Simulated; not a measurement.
# Effective band structure of Cd6SeS5 (S on 83 % of the Se sites, one arrangement), part 3 of 3

Wanted: the spectral function A(k,E) of Cd6SeS5 (S on 83 % of the Se sites, one arrangement) along the parent's path. Spin–orbit coupling is left out of the bands unless a step names it.

DFT, LDA, plane-wave PAW, default files, scalar-relativistic.

So far. Step 3 (Unfolding onto the small cell): The largest force component on a free atom is 0.029 eV/Å, so the atoms are at rest for these settings too. At the Fermi level the DOS is 0.57 states/eV a cell, a small value.

The structure was built from a prototype and need not be the compound's stable phase.

## Step 4: Before relaxation

The unrelaxed cell shows how much of the result comes from relaxation.

The input, input.yaml:

```yaml
crystal:
  lattice:
    - [2.76833325, -2.76833325, -5.5366665]
    - [2.76833325, 5.5366665, 2.76833325]
    - [2.76833325, -2.76833325, 5.5366665]
  atoms:
    - { symbol: Cd, position: [0.6666666667, 0.3333333333, 0.0] }
    - { symbol: Cd, position: [0.5, 0.0, 0.5] }
    - { symbol: Cd, position: [0.8333333333, 0.6666666667, 0.5] }
    - { symbol: Cd, position: [0.0, 0.0, 0.0] }
    - { symbol: Cd, position: [0.3333333333, 0.6666666667, 0.0] }
    - { symbol: Cd, position: [0.1666666667, 0.3333333333, 0.5] }
    - { symbol: S, position: [0.75, 0.0, 0.25] }
    - { symbol: S, position: [0.5833333333, 0.6666666667, 0.75] }
    - { symbol: Se, position: [0.9166666667, 0.3333333333, 0.75] }
    - { symbol: S, position: [0.0833333333, 0.6666666667, 0.25] }
    - { symbol: S, position: [0.4166666667, 0.3333333333, 0.25] }
    - { symbol: S, position: [0.25, 0.0, 0.75] }
kpoints:
  mp_grid: { grid: [6, 6, 6] }
scf:
  occupations: { method: fermi_dirac, width: 0.05 }
  n_extra_bands: 14
hamiltonian:
  xc: lda
  pseudopotentials: { kind: paw }
output:
  forces: true
  stress: true
  efg: { contact_densities: true }
  dos:
    projected: true
    de: 0.05
    e_range: [-30, 12]
    method: { smearing: { sigma: 0.1, scheme: gaussian } }
  eigenstates:
    kpoints:
      - [0.0, 0.0, 0.0]
      - [-0.05, 0.1, -0.05]
      - [-0.1, 0.2, -0.1]
      - [-0.15, 0.3, -0.15]
      - [-0.2, 0.4, -0.2]
      - [-0.25, 0.5, -0.25]
      # [... 33 more points ...]
      - [-0.375, 0.125, -0.375]
      - [-0.4375, 0.0625, -0.4375]
    e_range: [-9.0, 4.0]
    unfold: { supercell_matrix: [[-2, 0, 1], [1, 0, 1], [0, 2, -1]] }
```

Command:

```bash
$ dft run input.yaml --threads 8 --pin off --max-ram 12288MiB --backend cpu --events-out ev --progress --plain --runs-dir out
```

Numbers of over 12 decimals in the logs are rounded to 6 here.

Log:

```text
[...]
Crystal: 12 atoms, lattice volume = 254.587 Å³
Basis set: ecut = 420 eV, 4985 PW (Γ)
Bands: 97, of which v1, the nominal top of the filled ones, is band 83 counted from 1 (82 counted from 0)
Symmetry: 4 space group operations
[...]
k-points: 68 of 216
[...]
SCF iter   1: F=—  HF=-58444.075194 eV  |F-HF|=—  |Δ(HF+E_count)|=         —  Δρ=8.78e-3  dr2=1.73e-1  ethr=1.77e-3  ⟨swp⟩=5.6  Hψ=21973  notcnv=0  defer=71
[...]
SCF iter   8: F=-58444.019673 eV  HF=-58444.019673 eV  |F-HF|=4.73e-10  |Δ(HF+E_count)|=   2.62e-8  Δρ=1.33e-6  dr2=3.50e-9  ethr=6.02e-11  ⟨swp⟩=8.8  Hψ=22758  notcnv=0
SCF 1 converged in 8 iterations: F = -58444.019673 eV  dr2 = 3.50e-9
[...]
SCF converged after 8 iterations
Free energy (F): -58444.019673 eV
[...]
Internal energy: -58444.012344 eV  (E = F + TS)
E sigma→0 (E₀):  -58444.016008 eV
Entropy (-TS):   -0.007328 eV (-0.611 meV/atom)
Fermi energy:    9.450499 eV
[...]
--- Forces (eV/Å), atoms counted from 1 ---
  atom   1  Cd    -0.01118562     0.01118562     0.30845760
  atom   2  Cd    -0.31004492    -0.00631161     0.00797673
  atom   3  Cd     0.00631161     0.31004492     0.00797673
  atom   4  Cd    -0.00631161    -0.31004492    -0.00797673
  atom   5  Cd     0.31004492     0.00631161    -0.00797673
  atom   6  Cd     0.01118562    -0.01118562    -0.30845760
  atom   7  S     -0.03790263    -0.03790263     0.00000000
  atom   8  S     -0.00502334    -0.00502334     0.00000000
  atom   9  Se     0.00000000    -0.00000000     0.00000000
  atom  10  S      0.03790263     0.03790263     0.00000000
  atom  11  S      0.00000000     0.00000000     0.00000000
  atom  12  S      0.00502334     0.00502334     0.00000000
  max |Σ_I F_I| component: 1.13e-17 eV/Å
--- Stress (GPa, compression-positive) ---
       -6.316483       0.003897      -0.000532
        0.003897      -6.316483       0.000532
       -0.000532       0.000532      -6.311368
  P = ⅓ Tr σ = -6.3148 GPa (-63.148 kbar)
[...]
atom   1  Cd V_zz =    -0.536693   η = 0.2090   by run symmetry: allowed
            electrostatic potential = -7706.288577 V   contact ρ = 1031706.477347 e/Å³
  atom   2  Cd V_zz =    -0.534051   η = 0.0903   by run symmetry: allowed
            electrostatic potential = -7706.294146 V   contact ρ = 1031706.487986 e/Å³
  atom   3  Cd V_zz =    -0.534051   η = 0.0903   by run symmetry: allowed
            electrostatic potential = -7706.294146 V   contact ρ = 1031706.487986 e/Å³
  atom   4  Cd V_zz =    -0.534051   η = 0.0903   by run symmetry: allowed
            electrostatic potential = -7706.294146 V   contact ρ = 1031706.487986 e/Å³
  atom   5  Cd V_zz =    -0.534051   η = 0.0903   by run symmetry: allowed
            electrostatic potential = -7706.294146 V   contact ρ = 1031706.487986 e/Å³
  atom   6  Cd V_zz =    -0.536693   η = 0.2090   by run symmetry: allowed
            electrostatic potential = -7706.288577 V   contact ρ = 1031706.477347 e/Å³
  atom   7  S  V_zz =    -0.216894   η = 0.4428   by run symmetry: allowed
            electrostatic potential = -1636.395497 V   contact ρ = 19606.303170 e/Å³
  atom   8  S  V_zz =    +0.250512   η = 0.0714   by run symmetry: allowed
            electrostatic potential = -1636.413238 V   contact ρ = 19606.354647 e/Å³
  atom   9  Se V_zz =    +0.070367   η = 0.2828   by run symmetry: allowed
            electrostatic potential = -4712.050399 V   contact ρ = 261627.387870 e/Å³
  atom  10  S  V_zz =    -0.216894   η = 0.4428   by run symmetry: allowed
            electrostatic potential = -1636.395497 V   contact ρ = 19606.303170 e/Å³
  atom  11  S  V_zz =    -0.315584   η = 0.3584   by run symmetry: allowed
            electrostatic potential = -1636.396716 V   contact ρ = 19606.308825 e/Å³
  atom  12  S  V_zz =    +0.250512   η = 0.0714   by run symmetry: allowed
            electrostatic potential = -1636.413238 V   contact ρ = 19606.354647 e/Å³
--- Band table (eV; the first three rows and the last of 68) ---
  k-point 0: bands = [... 79 lower, 8.5868, 8.5966, 9.3114, 9.3127, 9.7821, 11.8073, 11.9042, 12.5403, ... 10 higher]
  k-point 1: bands = [... 79 lower, 8.6283, 8.6284, 9.2554, 9.2555, 10.5082, 12.1555, 12.1654, 12.2473, ... 10 higher]
  k-point 2: bands = [... 79 lower, 8.7443, 8.7448, 9.1111, 9.1121, 11.5203, 11.8289, 11.8777, 12.5896, ... 10 higher]
  k-point 67: bands = [... 79 lower, 8.3879, 8.8202, 9.0888, 9.1891, 11.0359, 11.5030, 11.9346, 12.8509, ... 10 higher]
```

Elapsed: 8.7 s, on 8 threads of AMD EPYC 9B45 (Zen 5), shared host; peak memory 2 GiB; 62 s of CPU time.

This step gave:

```yaml
free_energy: -58444.0197 eV
energy_at_zero_smearing: -58444.0160 eV
smearing_term_ts: 0.007328 eV
fermi_energy: 9.450 eV
pressure: -6.315 GPa
dos_at_the_fermi_level: 0.5604 states/eV/cell
```

A(k,E), total over k along the path and E. Zero: Fermi level.

Ten even steps from '_' (0.0 eV⁻¹) to '@' (5.9 eV⁻¹), each cell a mean:
```
________________________..________________..__..__..________
______..________________________________......____....______
____..________________..______..______..______________..____
__..____..__________..______________..______________________
__________________..____________________________________..__
..________..____..______________....________________________
..________......__________....____..______::--..__________..
::..__________..________..__..::::::::----::..::..________..
++==--..______________..______::====--..________::__________
__....----..______....______..__..________________..________
____..__..--==--::________..________..____________..____..--
______..______....______..____..______..__________..::----..
________....______......____..______________________----____
__________....__..::--::....____________..__________......__
____________......______..________________..____....______..
____________________________________________::::..__________
____________________________________________________________
____________________________________________________________
____________..::::..________________________________....::::
::::::::--++++==========----::::::::::::::::------==========
@@@@@@@@%%**++++++****##%%%%@@@@@@@@@@@@@@%%##%%%%####****++
__......______________............__........::......________
```
Columns: k along the path (Å⁻¹) from 0 to 5.09 (not evenly spaced); rows upwards: E (eV) from -8.7 to 3.7.

Peaks of A(k,E) at the labelled points: for each region the eleven nearest the zero at most, each over 6 % of that point's highest, and the highest may be left out; weight and spread sum the levels within three half widths or 0.3 eV, so near peaks share levels. Peaks of the spectral function:

| point | weight on | E (eV) | A (1/eV) | weight near the peak | rms spread of levels (eV) |
| --- | --- | --- | --- | --- | --- |
| Γ | total | -7.8 | 10.56 | 4.999 | 0.012 |
| Γ | total | -0.86 | 6.276 | 2.967 | 0.024 |
| Γ | total | 0.34 | 2.21 | 0.996 | 0 |
| X | total | -7.56 | 5.71 | 4.001 | 0.165 |
| X | total | -6.92 | 2.482 | 0.999 | 0 |
| X | total | -4.34 | 2.1 | 0.991 | 0.047 |
| X | total | -2.26 | 4.225 | 1.988 | 0.014 |
| X | total | -0.28 | 2.144 | 1.001 | 0.008 |
| U | total | -7.86 | 5.436 | 4.001 | 0.137 |
| U | total | -7.66 | 5.231 | 4.002 | 0.137 |
| U | total | -7.2 | 2.774 | 2.002 | 0.198 |
| U | total | -3.72 | 4.085 | 1.983 | 0.047 |
| U | total | -1.54 | 2.133 | 0.994 | 0.014 |
| U | total | 1.64 | 2.1 | 0.993 | 0.032 |
| K | total | -7.86 | 5.451 | 4.002 | 0.137 |
| K | total | -7.66 | 5.228 | 4.002 | 0.137 |
| K | total | -7.2 | 2.772 | 2 | 0.198 |
| K | total | -3.74 | 4.127 | 1.979 | 0.025 |
| K | total | -1.54 | 2.132 | 0.996 | 0.027 |
| K | total | 1.64 | 2.113 | 0.994 | 0 |
| L | total | -8.06 | 6.463 | 3.228 | 0.12 |
| L | total | -7.62 | 4.862 | 3.092 | 0.202 |
| L | total | -5.06 | 2.14 | 0.994 | 0 |
| L | total | -0.14 | 4.209 | 1.978 | 0.002 |
| L | total | 3.1 | 2.106 | 1.002 | 0.021 |
| W | total | -7.8 | 6.055 | 4.001 | 0.142 |
| W | total | -7.1 | 2.594 | 1.994 | 0.227 |
| W | total | -3.32 | 4.895 | 2.971 | 0.104 |
| W | total | 3 | 2.054 | 0.985 | 0.029 |

This run's widths, added to any smearing of the DOS itself: Gaussian 0.6 eV, Lorentzian 0.05 eV plus 0.03 an eV of depth. Table of intensity by binding energy, zero at the Fermi level; values in % of the maximum within 13 eV:

| binding energy (eV) | 21.2 eV | 150 eV | 600 eV | 1486.7 eV | 8047.8 eV |
| --- | --- | --- | --- | --- | --- |
| -1 | 0.606 | 0.950 | 0.105 | 0.0998 | 0.151 |
| 0 | 18.2 | 27.1 | 1.24 | 1.02 | 1.53 |
| 1 | 59.2 | 92.4 | 3.69 | 2.91 | 4.40 |
| 2 | 53.2 | 84.7 | 3.32 | 2.66 | 5.04 |
| 3 | 29.0 | 48.1 | 2.20 | 1.97 | 5.77 |
| 4 | 39.7 | 67.4 | 3.65 | 3.56 | 13.0 |
| 5 | 11.5 | 18.2 | 1.76 | 1.78 | 5.10 |
| 6 | 2.58 | 3.01 | 1.96 | 1.96 | 2.27 |
| 7 | 20.0 | 19.4 | 20.6 | 20.6 | 22.0 |
| 8 | 85.6 | 66.3 | 83.8 | 83.8 | 83.7 |
| 9 | 4.54 | 4.66 | 4.38 | 4.40 | 4.77 |
| 10 | 1.17 | 3.47 | 1.25 | 1.30 | 2.13 |
| 11 | - | 15.4 | 1.49 | 1.77 | 6.23 |
| 12 | - | 95.0 | 6.55 | 8.37 | 38.4 |
| 13 | - | 18.4 | 1.50 | 2.12 | 14.0 |
| 14 | - | 2.74 | 0.312 | 0.381 | 1.64 |

Spectra as before, but with a recipe of its own (widths, and in some runs the light), which changes peak heights and what is resolved: Gaussian 0.6 eV, Lorentzian 0.05 eV plus 0.03 times the binding energy, linear light, analyser at 0°, Fermi edge at 20 K; some photon energies differ too.

Levels are drawn here with a half width of 0.15 eV, so heights of A(k,E) don't compare between steps with other widths.

Side by side:

| quantity | this run | base run | difference |
| --- | --- | --- | --- |
| DOS at the Fermi level (states/eV/cell) | 0.5604 | 0.5698 | -0.00940 |

## Step 5: Summary of results

| Property | Result |
| --- | --- |
| least gap of the main run, on its meshes and path | under 0.05 eV or none |
| weight of the stored levels near the edges (6 eV each way at most) held by levels of under half a state | 10 %, in 3.3 levels a point |
| strongest listed peak within 13 eV of the zero, at 1486.7 eV | 7.8 eV binding, mostly Cd 4d |
| strongest listed peak within 13 eV of the zero, at 21.2 eV | 7.8 eV binding, mostly Cd 4d |
| Cd 4d centre of the filled part | -7.68 eV (10.0 states an atom) |

**Reading.** In Cd6SeS5 (S on 83 % of the Se sites, one arrangement), 79 % of the unfolded weight of the stored levels near the edges (6 eV each way at most) lies in levels of weight 0.8 or more, which follow one band of the small cell, and 10 % in levels under 0.5; close or degenerate levels can share a band's weight without a visible splitting, and the cell has no clear gap on its mesh. At 21.2 eV the valence spectrum has its highest listed peak within 10.4 eV at 7.8 eV (Cd 4d). At 1486.7 eV the valence spectrum has its highest listed peak within 13 eV at 7.8 eV (Cd 4d). The shell named is the one with most of the intensity, cross sections included, not always the one with most states there. Semilocal functionals put filled localised shells such as Cd 4d too near the top of the filled states. Spin–orbit coupling is left out, which matters for the heavy atoms here. Point labels of the unfolded spectra are those of the small cell's ideal zone; band tables of other cells use their own zones, and a strained cell shifts the points a little. In an ordered cell, fractional weights come from the new period, which folds the small cell's bands onto each other and mixes them.

[Logs are printed without paths, hosts, clocks, repeated set-up lines and the standing remarks that a program may print on its own settings, such as how far it seeks lower states.]

[Hosts, paths, dates, database ids (printed as entryN), source tags and the programs' standing remarks are cut or masked in the printed files.]

[Maps of the electrostatic potential energy from the program leave out the sawtooth potential of an applied field or a dipole correction, so their vacuum need not be flat; work functions include it.]
